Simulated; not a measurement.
## The In2O2 bilayer (AB) between two gates

Wanted: Fermi level and gate voltage of the In2O2 bilayer (AB) as it is charged.

Program: an electronic-structure code. Level of theory: plane-wave DFT, PBE-D3(BJ), built-in PAW, in the first sound run; inputs show where later runs differ. Results are calculated unless marked as measured.

**1. Set-up**

The cell holds 8 atoms: 4 O and 4 In. Its edges and angles: a = 3.292 Å, b = 3.292 Å, c = 55.447 Å, α = 90.0°, β = 90.0°, γ = 120.0°. Regions: layer 1: In2O2, 4 atoms (2 O and 2 In); layer 2: In2O2, 4 atoms (2 O and 2 In). Vacuum lies along c.

**2. Relaxing the slab**

The starting cell is a guess, so the in-plane lattice and the atoms are relaxed first, with the slab cut off from its images along the normal.

input.yaml

```yaml
crystal:
  lattice:
    - [3.2916, 0.0, 0.0]
    - [-1.6458, 2.8506092191, 0.0]
    - [0.0, 0.0, 55.4472746957]
  atoms:
    - { symbol: O, position: [0.3333333333, 0.6666666667, 0.3895592726] }
    - { symbol: In, position: [0.0, 0.0, 0.4060942363] }
    - { symbol: In, position: [0.0, 0.0, 0.4573140666] }
    - { symbol: O, position: [0.3333333333, 0.6666666667, 0.4738490303] }
    - { symbol: O, position: [0.6666666667, 0.3333333333, 0.5261509697] }
    - { symbol: In, position: [0.3333333333, 0.6666666667, 0.5426859334] }
    - { symbol: In, position: [0.3333333333, 0.6666666667, 0.5939057637] }
    - { symbol: O, position: [0.6666666667, 0.3333333333, 0.6104407274] }
  periodic: [true, true, false]
kpoints:
  mp_grid: { grid: [12, 12, 1] }
hamiltonian:
  xc: pbe
  dispersion: d3bj
scf:
  occupations: { method: fermi_dirac, width: 0.05 }
  convergence: { dr2_threshold: 1.0e-09 }
relax:
  f_tol: 0.004
  max_steps: 90
  cell: {}
output:
  write_potential: true
  write_density: true
  volumetric_format: npy
```

Launch:

```
dft run input.yaml --threads 4 --pin off --max-ram 12288MiB --backend cpu --events-out ev --progress --plain --runs-dir out
```

Numbers of over 12 decimals in the logs are rounded to 6 here.

Log:

```text
Warning: relax.cell: scf.convergence.dr2_threshold = 1e-9 eV is looser than the 1.61635351633e-10 eV advised for a relaxation that steers and ends on the stress (1e-10 eV for each atom of the cell: 8, times the square of relax.cell.stress_2d_tol = 0.05 N/m over 22.2 Å (the atoms' height at the walk's start and 5 Å past either face), 2.247e-2 GPa, over a crystal's default 0.05). What an SCF threshold leaves in a stress goes as its square root, and in the free energy as the threshold itself, and one threshold admits the most on a small cell: [figures from the program's tests cut] Set scf.convergence.dr2_threshold to 1.61635351633e-10 eV or tighter. [rest of the remark cut]
Engine: dft, aarch64-unknown-linux-gnu
Pseudopotentials: kind: paw
Pseudopotential: O, paw, valence charge 6, recommended cutoff 420 eV (normal), O.paw
Pseudopotential: In, paw, valence charge 13, recommended cutoff 420 eV (normal), In.paw
Functional definition: PBE
  parameter kappa = 0.804
  parameter beta = 0.066725
  exchange = pbe_x(kappa = kappa, mu = beta*pi^2/3)
  correlation = pbe_c(beta = beta)
Crystal: 8 atoms, lattice volume = 520.265 Å³
Basis set: ecut = 420 eV, 10373 PW (Γ), exchange–correlation on 48×48×750 points (8 copies of the dense FFT grid, shifted against one another)
Bands: 46, of which v1, the nominal top of the filled ones, is band 38 counted from 1 (37 counted from 0)
Symmetry: 6 space group operations
Space group: P3m1 (ITA 156), of the structure as read, at distance tolerance 8.0e-5 Å
k-points: 19 of 144 (time reversal used)
Non-local potential: O, projectors of the file, l = 0: 2, l = 1: 2, l = 2: 1
Non-local potential: In, projectors of the file, l = 0: 2, l = 1: 2, l = 2: 2, l = 3: 2
PAW form: soft (Blöchl's): semilocal exchange-correlation on the pseudo side does not see the compensation charge
PAW one-centre angular grid: O, 110 points (default); XC on 64 Gauss nodes
PAW one-centre angular grid: In, 590 points (default); XC on 64 Gauss nodes
Initial density: superposition of atomic densities (neutral atoms: chi_scale 0, normalization atom), corrected by the library's trained network
Initial wavefunctions: pseudopotential atomic-orbital guess
Functional: x = pbe(κ = 0.804, μ = 0.219515), c = pbe(β = 0.066725)
SCF iter   1: F=—  HF=-24660.934053 eV  |F-HF|=—  |Δ(HF+E_count)|=         —  Δρ=4.25e-3  dr2=1.57e-1  ethr=1.77e-3  ⟨swp⟩=13.1  Hψ=5636  notcnv=0  defer=10
preconditioner: auto → Resta (q_TF=auto, 1.980 Å⁻¹)  ε∞=1.9  [insulator: Δε(μ)=0.658 eV  Ē_g=14.954 eV  σ=0.050 eV  W_gap=1.00  n_scr=34 (ndim 8)  ℏωp=14.2 eV  f_vac=0.727  D(μ)=0.00/eV (n_scr^D=0)  ε∞_Penn≈1.9  vacuum switching on, ρ_ref=1.6e-2 e/Å³]
SCF iter   2: F=—  HF=-24660.926000 eV  |F-HF|=—  |Δ(HF+E_count)|=   8.05e-3  Δρ=4.25e-3  dr2=1.27e-1  ethr=2.06e-4  ⟨swp⟩=4.7  Hψ=2204  notcnv=0  defer=58
SCF iter   3: F=—  HF=-24660.907329 eV  |F-HF|=—  |Δ(HF+E_count)|=   1.87e-2  Δρ=1.25e-3  dr2=1.82e-2  ethr=1.68e-4  ⟨swp⟩=3.6  Hψ=1692  notcnv=0  defer=58
SCF iter   4: F=—  HF=-24660.905967 eV  |F-HF|=—  |Δ(HF+E_count)|=   1.36e-3  Δρ=6.99e-4  dr2=3.76e-3  ethr=2.39e-5  ⟨swp⟩=2.3  Hψ=1361  notcnv=0  defer=58
SCF iter   5: F=—  HF=-24660.905977 eV  |F-HF|=—  |Δ(HF+E_count)|=   1.04e-5  Δρ=3.19e-4  dr2=7.37e-4  ethr=4.94e-6  ⟨swp⟩=2.5  Hψ=1228  notcnv=0  defer=58
SCF iter   6: F=—  HF=-24660.906073 eV  |F-HF|=—  |Δ(HF+E_count)|=   9.65e-5  Δρ=1.34e-4  dr2=2.72e-4  ethr=9.70e-7  ⟨swp⟩=3.0  Hψ=1594  notcnv=0  defer=58
SCF iter   7: F=—  HF=-24660.906081 eV  |F-HF|=—  |Δ(HF+E_count)|=   7.68e-6  Δρ=5.24e-5  dr2=2.10e-5  ethr=3.58e-7  ⟨swp⟩=2.2  Hψ=1169  notcnv=0  defer=58
SCF iter   8: F=—  HF=-24660.906111 eV  |F-HF|=—  |Δ(HF+E_count)|=   2.97e-5  Δρ=2.83e-5  dr2=3.56e-6  ethr=2.76e-8  ⟨swp⟩=2.9  Hψ=1523  notcnv=0  defer=58
SCF iter   9: F=—  HF=-24660.905923 eV  |F-HF|=—  |Δ(HF+E_count)|=   1.88e-4  Δρ=1.16e-5  dr2=6.52e-7  ethr=4.68e-9  ⟨swp⟩=2.9  Hψ=1674  notcnv=0  defer=58
SCF iter  10: F=—  HF=-24660.905923 eV  |F-HF|=—  |Δ(HF+E_count)|=   2.74e-8  Δρ=3.70e-6  dr2=6.85e-8  ethr=8.57e-10  ⟨swp⟩=3.2  Hψ=1681  notcnv=0  defer=58
SCF iter  11: F=—  HF=-24660.905923 eV  |F-HF|=—  |Δ(HF+E_count)|=   7.46e-8  Δρ=2.55e-6  dr2=4.16e-8  ethr=9.01e-11  ⟨swp⟩=3.2  Hψ=1848  notcnv=0  defer=58
SCF iter  12: F=—  HF=-24660.905923 eV  |F-HF|=—  |Δ(HF+E_count)|=   4.95e-9  Δρ=6.24e-7  dr2=2.19e-9  ethr=5.47e-11  ⟨swp⟩=2.8  Hψ=1698  notcnv=0  defer=58
SCF iter  13: F=-24660.905923 eV  HF=-24660.905923 eV  |F-HF|=2.84e-10  |Δ(HF+E_count)|=   3.11e-9  Δρ=3.08e-7  dr2=5.04e-10  ethr=1.32e-12  ⟨swp⟩=11.5  Hψ=7090  notcnv=0
SCF 1 converged in 13 iterations: F = -24660.905923 eV  dr2 = 5.04e-10
  greatest PAW one-centre occupation: 0.984 electrons in one spin orbital (limit 2), on the In atom at site 6 (counted from 0), in its partial waves of l = 2
relax step   1: F+E_penalty+E_count = -24660.90592289 eV  Δ(F+E_penalty+E_count) = +0.000e0 eV  max|allowed force component| = 2.700e-1 eV/Å  Δτ_max = 0.0000 Å  P = +11.226 N/m  Ω = 520.265 Å³  fix = [c, alpha, beta]  reactions: c +0.000 N/m  (13 SCF iters, accepted)
Crystal: 8 atoms, lattice volume = 564.554 Å³
Basis set: ecut = 420 eV, 10985 PW (Γ), exchange–correlation on 48×48×750 points (8 copies of the dense FFT grid, shifted against one another)
Initial density: handed on by an earlier stage of this run
Initial wavefunctions: those handed on with the density
iter 1 solved again at ethr=5.74e-4 eV; its pass at ethr=3.10e-3 eV (dr2=4.36e-1 eV) is discarded
SCF iter   1: F=—  HF=-24661.305907 eV  |F-HF|=—  |Δ(HF+E_count)|=         —  Δρ=8.29e-3  dr2=4.37e-1  ethr=5.74e-4  ⟨swp⟩=2.6  Hψ=6708  notcnv=0  defer=1
preconditioner: auto → LDOS  [insulator: Δε(μ)=0.227 eV  Ē_g=14.775 eV  σ=0.050 eV  W_gap=0.67  n_scr=34 (ndim 8)  ℏωp=13.6 eV  f_vac=0.735  D(μ)=0.15/eV (n_scr^D=2)  ε∞_Penn≈1.9  β→1.0]
SCF iter   2: F=—  HF=-24661.246782 eV  |F-HF|=—  |Δ(HF+E_count)|=   5.91e-2  Δρ=4.44e-3  dr2=1.83e-1  ethr=5.74e-4  ⟨swp⟩=4.2  Hψ=2263  notcnv=0  defer=16
SCF iter   3: F=—  HF=-24661.196636 eV  |F-HF|=—  |Δ(HF+E_count)|=   5.01e-2  Δρ=1.47e-3  dr2=1.15e-2  ethr=2.40e-4  ⟨swp⟩=3.9  Hψ=1952  notcnv=0  defer=46
SCF iter   4: F=—  HF=-24661.193779 eV  |F-HF|=—  |Δ(HF+E_count)|=   2.86e-3  Δρ=4.02e-4  dr2=8.57e-4  ethr=1.51e-5  ⟨swp⟩=3.1  Hψ=2028  notcnv=0  defer=55
SCF iter   5: F=—  HF=-24661.193639 eV  |F-HF|=—  |Δ(HF+E_count)|=   1.40e-4  Δρ=6.56e-5  dr2=2.88e-5  ethr=1.13e-6  ⟨swp⟩=3.0  Hψ=1744  notcnv=0  defer=55
SCF iter   6: F=—  HF=-24661.193719 eV  |F-HF|=—  |Δ(HF+E_count)|=   8.03e-5  Δρ=1.94e-5  dr2=2.31e-6  ethr=3.79e-8  ⟨swp⟩=3.2  Hψ=2052  notcnv=0  defer=55
[...]
relax step   9: F+E_penalty+E_count = -24661.36984612 eV  Δ(F+E_penalty+E_count) = -5.661e-2 eV  max|allowed force component| = 2.932e-3 eV/Å  Δτ_max = 0.0000 Å  P = +0.880 N/m  Ω = 571.065 Å³  fix = [c, alpha, beta]  reactions: c +0.000 N/m  stress off target by 8.80e-1 N/m on what of the cell is left free  SCF on the basis re-selected at this cell (its energy is not comparable with the rows above)  (9 SCF iters)
relax step  10: F+E_penalty+E_count = -24661.36912496 eV  Δ(F+E_penalty+E_count) = +7.212e-4 eV  max|allowed force component| = 8.124e-3 eV/Å  Δτ_max = 0.0303 Å  P = -0.017 N/m  Ω = 575.687 Å³  energy of the carried Pulay correction = -2.985e-3 eV  fix = [c, alpha, beta]  reactions: c -0.000 N/m  (10 SCF iters, accepted)
relax step  11: F+E_penalty+E_count = -24661.36911445 eV  Δ(F+E_penalty+E_count) = +1.051e-5 eV  max|allowed force component| = 6.947e-3 eV/Å  Δτ_max = 0.0042 Å  P = -0.006 N/m  Ω = 575.719 Å³  energy of the carried Pulay correction = -3.006e-3 eV  fix = [c, alpha, beta]  reactions: c -0.000 N/m  (8 SCF iters, accepted)
relax step  12: F+E_penalty+E_count = -24661.36911640 eV  Δ(F+E_penalty+E_count) = -1.945e-6 eV  max|allowed force component| = 4.754e-4 eV/Å  Δτ_max = 0.0009 Å  P = -0.000 N/m  Ω = 575.722 Å³  energy of the carried Pulay correction = -3.008e-3 eV  fix = [c, alpha, beta]  reactions: c -0.000 N/m  (6 SCF iters, accepted)
iter 1 solved again at ethr=2.12e-7 eV; its pass at ethr=3.10e-3 eV (dr2=1.61e-4 eV) is discarded
SCF iter   1: F=—  HF=-24661.371404 eV  |F-HF|=—  |Δ(HF+E_count)|=         —  Δρ=3.86e-5  dr2=7.99e-7  ethr=2.12e-7  ⟨swp⟩=5.8  Hψ=9131  notcnv=0
preconditioner: auto → LDOS  [insulator: Δε(μ)=0.174 eV  Ē_g=14.751 eV  σ=0.050 eV  W_gap=0.70  n_scr=34 (ndim 8)  ℏωp=13.5 eV  f_vac=0.752  D(μ)=0.61/eV (n_scr^D=6)  ε∞_Penn≈1.8  β→1.0]
SCF iter   2: F=—  HF=-24661.372151 eV  |F-HF|=—  |Δ(HF+E_count)|=   7.46e-4  Δρ=1.68e-5  dr2=1.37e-6  ethr=1.05e-9  ⟨swp⟩=4.1  Hψ=2791  notcnv=0  defer=3
SCF iter   3: F=—  HF=-24661.372150 eV  |F-HF|=—  |Δ(HF+E_count)|=   2.66e-7  Δρ=1.29e-5  dr2=1.20e-6  ethr=1.05e-9  ⟨swp⟩=2.8  Hψ=1676  notcnv=0  defer=3
SCF iter   4: F=—  HF=-24661.372148 eV  |F-HF|=—  |Δ(HF+E_count)|=   1.94e-6  Δρ=4.98e-6  dr2=1.30e-7  ethr=1.05e-9  ⟨swp⟩=3.1  Hψ=1377  notcnv=0  defer=3
SCF iter   5: F=—  HF=-24661.372150 eV  |F-HF|=—  |Δ(HF+E_count)|=   1.59e-6  Δρ=1.39e-6  dr2=1.06e-8  ethr=1.71e-10  ⟨swp⟩=3.5  Hψ=1847  notcnv=0  defer=3
SCF iter   6: F=—  HF=-24661.372150 eV  |F-HF|=—  |Δ(HF+E_count)|=   1.76e-7  Δρ=3.26e-7  dr2=1.21e-9  ethr=1.39e-11  ⟨swp⟩=3.3  Hψ=1814  notcnv=0  defer=3
iter 7 met the thresholds in force, and the SCF goes on: an eigenvalue changes by 1.34 meV, over its tolerance of 1.02 meV (output.eigenvalues, Limitations)
SCF iter   7: F=-24661.372150 eV  HF=-24661.372150 eV  |F-HF|=1.06e-8  |Δ(HF+E_count)|=  7.02e-10  Δρ=7.09e-8  dr2=1.82e-11  ethr=1.32e-12  ⟨swp⟩=17.8  Hψ=7340  notcnv=0
SCF iter   8: F=-24661.372150 eV  HF=-24661.372150 eV  |F-HF|=1.86e-9  |Δ(HF+E_count)|=   8.64e-9  Δρ=2.67e-8  dr2=7.13e-12  ethr=1.00e-12  ⟨swp⟩=7.3  Hψ=5143  notcnv=0
SCF 13 converged in 8 iterations: F = -24661.372150 eV  dr2 = 7.13e-12
relax step  13: F+E_penalty+E_count = -24661.37215010 eV  Δ(F+E_penalty+E_count) = -3.034e-3 eV  max|allowed force component| = 4.875e-4 eV/Å  Δτ_max = 0.0000 Å  P = +0.015 N/m  Ω = 575.722 Å³  fix = [c, alpha, beta]  reactions: c +0.000 N/m  stress off target by 1.46e-2 N/m on what of the cell is left free  SCF on the basis re-selected at this cell (its energy is not comparable with the rows above)  (8 SCF iters)
basis re-selected at this cell: Δ(F+E_penalty+E_count) = -3.034e-3 eV, ΔP = +0.015 N/m vs the last step (what re-selecting the basis moved, of the pressure what is left beyond the Pulay correction that the steps carried, after the strain that the cell walked since its last selection, with what the two solves' SCF thresholds leave and, on support functions, any second-order correction that the steps lacked; it is no m [...]
WARN: The output density's exchange-correlation potential varies sharply where the density is thin. Do not read a vacuum level from v_tot or v_xc, or from such a field of the output density. On a cell that repeats whose density bears no net charge and no dipole along the vacuum's axis use v_es (v_loc + v_h of the components); under efield.dipole_correction with no amplitude use v_es + v_field, which holds any externa [...]
SCF converged after 8 iterations
an eigenvalue changed by more than its tolerance at an iteration that met the thresholds in force, so the SCF went on 1 time: the last check found none over its tolerance
Free energy (F): -24661.372150 eV
Harris-Foulkes:  -24661.372150 eV  (|F-HF|=1.86e-9)
Internal energy: -24661.365850 eV  (E = F + TS)
E sigma→0 (E₀):  -24661.369000 eV
Entropy (-TS):   -0.006300 eV (-0.787 meV/atom)
Fermi energy:    -6.062738 eV
--- Per-component energies (eV) ---
  E_band       = -1239.957719
  E_kinetic    = 1670.008699
  E_local      = -492079.874965  (includes V_loc(G=0)·N_el)
  E_nonlocal   = 1667.829695
  E_hartree    = 244819.504894
  E_xc         = -1151.996909
  E_vxc        = -768.569199  (∫ρ·V_xc dr)
  E_paw        = -17259.875814  (= ΣΔE_a)
  E_vpaw       = -1368.371100  (= ΣTr[D̂ρ^β])
  E_aug_tail   = 0.009643  (compensation charges beyond the density's cutoff)
  E_ewald      = 237674.457426
  E_disp       = -1.428518  (pairwise vdW)
  E_smearing   = -0.006300  (= −TS)
  E_closure    = -0.000000  (closes the sum)
  Σ components = -24661.372150   (vs F -24661.372150, Δ=0.00e0)
--- Forces (eV/Å), atoms counted from 1 ---
  atom   1  O     -0.00000000    -0.00000000     0.00025661
  atom   2  In     0.00000000    -0.00000000    -0.00036489
  atom   3  In     0.00000000    -0.00000000    -0.00045522
  atom   4  O      0.00000000    -0.00000000     0.00048746
  atom   5  O     -0.00000000    -0.00000000     0.00011444
  atom   6  In     0.00000000    -0.00000000    -0.00011911
  atom   7  In     0.00000000    -0.00000000     0.00014810
  atom   8  O      0.00000000    -0.00000000    -0.00006797
  max |Σ_I F_I| component: 5.91e-7 eV/Å
--- 2D stress c σ (N/m, compression-positive) ---
        0.014622       0.000000      -0.000000
        0.000000       0.014622      -0.000000
       -0.000000      -0.000000       0.000000
  P = ½ c Tr σ = 0.0146 N/m
--- Band table (eV; the first three rows and the last of 19) ---
  k-point 0: bands = [... 34 lower, -7.9218, -7.9218, -7.8256, -6.8930, -6.3054, -5.1884, -3.1607, -2.5153, ... 4 higher]
  k-point 1: bands = [... 34 lower, -8.1209, -7.9802, -7.4450, -6.7455, -5.9622, -5.0064, -2.9680, -2.3109, ... 4 higher]
  k-point 2: bands = [... 34 lower, -8.2633, -8.1380, -7.1398, -6.5828, -5.2317, -4.5076, -2.5031, -1.8080, ... 4 higher]
  k-point 18: bands = [... 34 lower, -8.3610, -8.0634, -6.6244, -6.1364, -3.2647, -2.8116, -2.1186, -1.6241, ... 4 higher]
  the weakly bound empty levels are not read free of the cell's end (no_gap_told)
--- Relaxed structure (11 steps of the walk, 11 accepted, 2 SCFs on fresh bases) ---
  F+E_penalty+E_count = -24661.37215010 eV   max|allowed force component| = 4.875e-4 eV/Å   (the final SCF, on the basis selected at the relaxed cell)
  cell:  # Å, volume = 575.7222 Å³
    - [3.462590, 6.327900603306229e-18, 0]
    - [-1.731295, 2.998691, 0]
    - [0, 0, 55.4472746957]
  atoms:
    - { symbol: O, position: [0.333333, 0.666667, 0.402850] }
    - { symbol: In, position: [1.462783181558705e-17, -3.238150488543893e-17, 0.416724] }
    - { symbol: In, position: [1.4533844688390572e-17, -3.238150488543893e-17, 0.467913] }
    - { symbol: O, position: [0.333333, 0.666667, 0.481773] }
    - { symbol: O, position: [0.666667, 0.333333, 0.518781] }
    - { symbol: In, position: [0.333333, 0.666667, 0.531797] }
    - { symbol: In, position: [0.333333, 0.666667, 0.583099] }
    - { symbol: O, position: [0.666667, 0.333333, 0.597063] }
```

The job ended after 3.3 min (4 threads of Arm Neoverse V1, shared host; peak memory 1.2 GiB).

Step by step:

```
step  energy less that of the first step (eV)  largest force component (eV/Å)  volume (Å³)
   1                                   0.0000                          0.2700       520.27
   2                                  -0.2876                          0.1580       564.55
   3                                  -0.3409                          0.1921       563.56
   4                                  -0.3919                          0.1141       563.78
   5                                  -0.4045                          0.0738       567.08
   6                                  -0.4046                          0.1111       572.28
   7                                  -0.4073                          0.0117       571.02
   8                                  -0.4073                          0.0007       571.07
  9*                                  -0.4639                          0.0029       571.07
  10                                  -0.4632                          0.0081       575.69
  11                                  -0.4632                          0.0069       575.72
  12                                  -0.4632                          0.0005       575.72
 13*                                  -0.4662                          0.0005       575.72
```

Relaxation steps marked * repeat the geometry before them on a plane-wave basis chosen anew for their cell, so energy and pressure can jump there.

The run keeps the 6 symmetry operations that it works with, so distortions that break them were not tested.

```
cell as run  before  after  change
      a (Å)   3.292  3.463  +5.2 %
      b (Å)   3.292  3.463  +5.2 %
```

The atoms that moved most (Å, along periodic axes as changes of fractional coordinates times the final cell, across vacuum about the mean position):

```
atom     dx     dy      dz  length
  O8  0.000  0.000  -0.742   0.742
  O1  0.000  0.000   0.737   0.737
 In6  0.000  0.000  -0.604   0.604
 In7  0.000  0.000  -0.599   0.599
 In2  0.000  0.000   0.589   0.589
 In3  0.000  0.000   0.588   0.588
  O4  0.000  0.000   0.439   0.439
  O5  0.000  0.000  -0.409   0.409
```

The relaxed structure:

```cif
data_structure
_symmetry_space_group_name_H-M 'P 1'
_symmetry_Int_Tables_number 1
_cell_length_a 3.4626
_cell_length_b 3.4626
_cell_length_c 55.4473
_cell_angle_alpha 90.000
_cell_angle_beta 90.000
_cell_angle_gamma 120.000
_cell_volume 575.72
loop_
_atom_site_label
_atom_site_type_symbol
_atom_site_fract_x
_atom_site_fract_y
_atom_site_fract_z
_atom_site_occupancy
O1 O 0.33333 0.66667 0.40285 1
In2 In 0.00000 0.00000 0.41672 1
In3 In 0.00000 0.00000 0.46791 1
O4 O 0.33333 0.66667 0.48177 1
O5 O 0.66667 0.33333 0.51878 1
In6 In 0.33333 0.66667 0.53180 1
In7 In 0.33333 0.66667 0.58310 1
O8 O 0.66667 0.33333 0.59706 1
```

Numbers from this step:

```yaml
energy_at_zero_smearing: -24661.3690 eV
```

The lattice constant a goes from 3.292 to 3.463 Å.

[end of part 1 of 4]

[Logs are printed without paths, hosts, clocks, repeated set-up lines and the standing remarks that a program may print on its own settings, such as how far it seeks lower states.]

[Hosts, paths, dates, database ids (printed as entryN), source tags and the programs' standing remarks are cut or masked in the printed files.]

[Maps of the electrostatic potential energy from the program leave out the sawtooth potential of an applied field or a dipole correction, so their vacuum need not be flat; planar profiles and work functions include it.]
